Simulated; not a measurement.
# From PBEsol to G0W0: PtSeS (1T monolayer), part 2 of 2

Wanted: the gap of PtSeS (1T monolayer) with a many-body correction, and the time that it takes.

PBEsol, then G0W0 on it, plane waves, PAW. Known limits of the many-body steps: finite bands, screening cutoff and k mesh; no spin-orbit coupling in G0W0; no spin polarisation.

So far. Step 2 (The PBEsol band structure): Over mesh and path the gap is 1.555 eV, from k = (0.133, 0.133, 0.000) to k = (0.250, 0.000, 0.000). The least direct gap found is 1.672 eV, at k = (0.200, 0.000, 0.000). On the 6×6×1 mesh alone the same run gives 1.696 eV, so that mesh misses an edge of PBEsol: 1.696 − 1.555 = +0.141 eV. The program's warnings for this run: xc potential rough in thin density.

## 4. Spin-orbit coupling

This run has two-component orbitals with spin-orbit coupling.

This step: DFT, PBEsol with spin-orbit coupling, plane waves, PAW; PAW set soft_1.

The input, input.yaml:

```yaml
crystal:
  lattice:
    - [3.5870640191, 0.0, 0.0]
    - [-1.7935320096, 3.1064885656, 0.0]
    - [0.0, 0.0, 28.3]
  atoms:
    - { symbol: Pt, position: [0.0, 0.0, 0.5024063842] }
    - { symbol: S, position: [0.3333333333, 0.6666666667, 0.5449503135] }
    - { symbol: Se, position: [0.6666666667, 0.3333333333, 0.4550496865] }
  periodic: [true, true, false]
kpoints:
  mp_grid: { grid: [6, 6, 1] }
  band_path:
    path:
      - [0.0, 0.0, 0.0]
      - [0.5, 0.0, 0.0]
      - [0.3333333333, 0.3333333333, 0.0]
      - [0.1333333333, 0.1333333333, 0.0]
      - [0.25, 0.0, 0.0]
      - [0.2, 0.0, 0.0]
    npoints: 1
hamiltonian:
  xc: pbesol
  pseudopotentials: { kind: paw_fr, paw: { folder: soft_1 }, xc_functional: pbe }
scf:
  occupations: { method: fixed }
  n_extra_bands: 10
magnetization:
  noncollinear: true
  spin_orbit: true
output:
  eigenvalues: true
  write_density: true
  write_potential: true
  elf: true
  volumetric_format: npy
```

The run is started by

```sh
$ dft run input.yaml --threads 4 --pin off --max-ram 17510MiB --backend cpu --events-out ev --progress --plain --runs-dir out
```

Numbers of over 12 decimals in the logs are rounded to 6 here.

The program printed:

```text
[...]
non-collinear run that drives no moment, with spin-orbit: no starting moment large enough to seed its density (crystal.atoms[].spin), no starting occupations that ask for one, no magnetisation constraint and no magnetic field, so the semilocal B_xc is pinned to zero
Crystal: 3 atoms, lattice volume = 315.352 Å³
Basis set: ecut = 420 eV, 6065 PW (Γ)
Bands: 50, of which v1, the nominal top of the filled ones, is band 40 counted from 1 (39 counted from 0)
Symmetry: 6 space group operations + 6 with time reversal
[...]
k-points: 7 of 36 (time reversal used)
Projection manifold: j_resolved (fully-relativistic pseudo-atomic orbitals)
[...]
SCF iter   1: F=—  HF=-18731.006969 eV  |F-HF|=—  |Δ(HF+E_count)|=         —  Δρ=4.02e-2  dr2=6.14e0  dr2_m=0.00e0 (ungated)  ethr=3.10e-3  |M|=0.00e0 ∫|m|=0.00e0 μB  |m|>n=0.0e0 m-floor=0.0e0 τ_xc=0.0e0  β_m=0.30  ⟨swp⟩=6.9  Hψ=1712  notcnv=0  defer=42
[...]
SCF iter  12: F=-18729.762272 eV  HF=-18729.762272 eV  |F-HF|=4.39e-8  |Δ(HF+E_count)|=   2.80e-8  Δρ=2.75e-6  dr2=4.82e-8  dr2_m=0.00e0 (ungated)  ethr=2.50e-10  |M|=0.00e0 ∫|m|=0.00e0 μB  |m|>n=0.0e0 m-floor=0.0e0 τ_xc=0.0e0  ⟨swp⟩=3.9  Hψ=793  notcnv=0
SCF 1 converged in 12 iterations: F = -18729.762272 eV  dr2 = 4.82e-8
[...]
SCF converged after 12 iterations
Magnetization: |M| = 0.0000 μB,  M = (+0.0000, +0.0000, +0.0000) μB
Absolute magnetization: 0.0000 μB (∫|m|)
  site 0: m = (+0.0000, +0.0000, +0.0000) μB, |m| = 0.0000 μB  (R = 0.99 Å)
  site 1: m = (+0.0000, +0.0000, +0.0000) μB, |m| = 0.0000 μB  (R = 0.99 Å)
  site 2: m = (+0.0000, +0.0000, +0.0000) μB, |m| = 0.0000 μB  (R = 1.02 Å)
Free energy (F): -18729.762272 eV
[...]
Internal energy: -18729.762272 eV  (E = F + TS)
E sigma→0 (E₀):  -18729.762272 eV
Fermi energy:    -5.858285 eV
[...]
--- Band table (eV; the first three rows and the last of 7) ---
  k-point 0: bands = [... 36 lower, -6.2586, -6.2586, -5.9515, -5.9515, -2.8455, -2.8455, -2.7061, -2.7061, ... 6 higher]
  k-point 1: bands = [... 36 lower, -6.2714, -6.1036, -5.9151, -5.8671, -4.1492, -4.1160, -3.1427, -3.1332, ... 6 higher]
  k-point 2: bands = [... 36 lower, -6.9466, -6.8441, -6.4862, -6.3703, -3.9918, -3.9550, -3.1968, -3.1907, ... 6 higher]
  k-point 6: bands = [... 36 lower, -7.0823, -6.9246, -6.8228, -6.6229, -4.2781, -4.2750, -3.8004, -3.6939, ... 6 higher]
  ° read free of the cell's end (the report's vacuum.weakly_bound_levels)
```

Wall time 20 s (4 threads of Arm Neoverse V1, shared host); peak memory 1.4 GiB.

This step gave:

```yaml
gap: 1.400 eV
valence_top_at: k = (0.133, 0.133, 0.000)
conduction_bottom_at: k = (0.250, 0.000, 0.000)
least_direct_gap: 1.527 eV
cell_height: 28.3 Å
thickness_between_outer_atoms: 2.544 Å
ionisation_potential_top_face: 6.184 eV
electron_affinity_top_face: 4.784 eV
```

Over mesh and listed points the gap is 1.400 eV, from k = (0.133, 0.133, 0.000) to k = (0.250, 0.000, 0.000). The least direct gap found is 1.527 eV, at k = (0.200, 0.000, 0.000). On the 6×6×1 mesh alone the same run gives 1.580 eV, so that mesh misses an edge of PBEsol+SOC: 1.580 − 1.400 = +0.180 eV. PBEsol+SOC against PBEsol: 1.400 − 1.555 = −0.155 eV, with the same mesh, set of files (read in its fully relativistic form for the spin-orbit run) and cutoff, and both edges at the same k points. The spin-orbit run sees mesh and listed points alone, so its gap is an upper bound: the coupling can move an edge off these points, the more so as this crystal has no centre of inversion, and the change over the zone, its sign included where it is small, is not known. The program's warnings for this run: xc potential rough in thin density.

## 5. The runs together

Each gap is the least one over the points named; times are wall times on shared hosts, not benchmarks. A G0W0 time includes the run's own self-consistent start. Runs with listed points see these and the mesh alone, so an edge that moves elsewhere is missed. Rows marked * are further runs, not shown as steps, whose inputs differ from the G0W0 step on the same start in the columns given; solver thresholds can differ too.

| level | mesh | files, cutoff | bands summed, screening | points | gap (eV) | valence top | conduction bottom | least direct gap (eV) | time |
| --- | --- | --- | --- | --- | --- | --- | --- | --- | --- |
| PBEsol | 6×6×1 | soft_1 PAW, 420 eV | - | mesh and path | 1.555 | (0.133, 0.133, 0.000) | (0.250, 0.000, 0.000) | 1.672 | 5.5 s |
| PBEsol+SOC | 6×6×1 | soft_1 PAW, 420 eV | - | mesh and listed points | 1.400 | (0.133, 0.133, 0.000) | (0.250, 0.000, 0.000) | 1.527 | 20 s |
| G0W0@PBEsol* | 6×6×1 | soft_1 PAW, 420 eV | 207, 41 eV | 6 of 7 irreducible mesh points | 2.631 | (0.167, 0.167, 0.000) | (0.333, 0.333, 0.000) | 2.780 | 53 s |
| G0W0@PBEsol | 6×6×1 | soft_1 PAW, 420 eV | 485, 75 eV | 6 of 7 irreducible mesh points | 2.663 | (0.000, 0.167, 0.000) | (0.333, 0.333, 0.000) | 2.811 | 5 min |

## 6. What came out

```json
{
  "PBEsol gap over mesh and path": "1.555 eV, from k = (0.133, 0.133, 0.000) to k = (0.250, 0.000, 0.000)",
  "G0W0@PBEsol gap over 6 of 7 irreducible mesh points": "2.663 eV, from k = (0.000, 0.167, 0.000) to k = (0.333, 0.333, 0.000)",
  "PBEsol+SOC gap over mesh and listed points": "1.400 eV",
  "GW settings": "6×6×1 mesh, 465 empty bands, screening to 75 eV, PAW set soft_1 files",
  "known limits": "finite bands, screening cutoff and k mesh; no spin-orbit coupling in G0W0; no spin polarisation"
}
```

What this shows: Over 6 of 7 irreducible mesh points the G0W0 gap is 2.663 eV, from k = (0.000, 0.167, 0.000) to k = (0.333, 0.333, 0.000). The PBEsol gap of this run on the mesh is 1.696 eV. The two states that bound the G0W0 gap lie that far apart at the start, so the correction of the gap is 2.663 − 1.696 = +0.967 eV. The valence state moves by −6.317 − (−5.991) = −0.326 eV and the conduction state by −3.654 − (−4.295) = +0.641 eV, on the run's own scale; how far single levels stand from their limit in bands is not shown. Over mesh and path, PBEsol puts the valence top at k = (0.133, 0.133, 0.000) and conduction bottom at k = (0.250, 0.000, 0.000), where no G0W0 correction was computed. The G0W0 gap over the whole zone is therefore not known from this run; at its settings it can only be equal to or under the 2.663 eV found, and no correction is carried over from another point. For the start itself the gap is 1.555 eV over mesh and path and 1.696 eV on the mesh of the G0W0 run. From 207 bands and 41 eV to 485 bands and 75 eV the gap moves by 2.663 − 2.631 = +0.032 eV; bands and screening cutoff rise together, so their parts are not told apart. The states that bound the gap change along the series, so no limit is drawn and it is not known. PBEsol+SOC against PBEsol: 1.400 − 1.555 = −0.155 eV, with the same mesh, set of files (read in its fully relativistic form for the spin-orbit run) and cutoff, and both edges at the same k points. The spin-orbit run sees mesh and listed points alone, so its gap is an upper bound: the coupling can move an edge off these points, the more so as this crystal has no centre of inversion, and the change over the zone, its sign included where it is small, is not known. What spin-orbit coupling does to the G0W0 levels was not computed, so no sum with the G0W0 gap is formed. The G0W0 runs are scalar-relativistic. The runs have no spin polarisation, and the cell holds Pt; whether a magnetic state lies lower is not shown here. Where d states form a band edge, one-shot GW is known to depend on its start; the orbital character of the edges was not analysed here. No pair of G0W0 runs that differ in the mesh alone is shown (6×6×1 is a supercell whose nearest images lie 22 Å apart), so the error from the mesh is not known here. G0W0 is shown with one set of atomic data (soft_1 PAW), so the error from the files is not known here.

[Paths, hosts, dates, memory and timing lines, banners, echoed tables and standing remarks are left out of the program output.]

[Logs are printed without paths, hosts, clocks, repeated set-up lines and the standing remarks that a program may print on its own settings, such as how far it seeks lower states.]

[Runs of the session that timed out or met a known fault of the program may be left out.]

[Cells called generated may have been cut or substituted from an entry of the Crystallography Open Database or the Materials Project.]

[Hosts, paths, dates, database ids (printed as entryN), source tags and the programs' standing remarks are cut or masked in the printed files.]
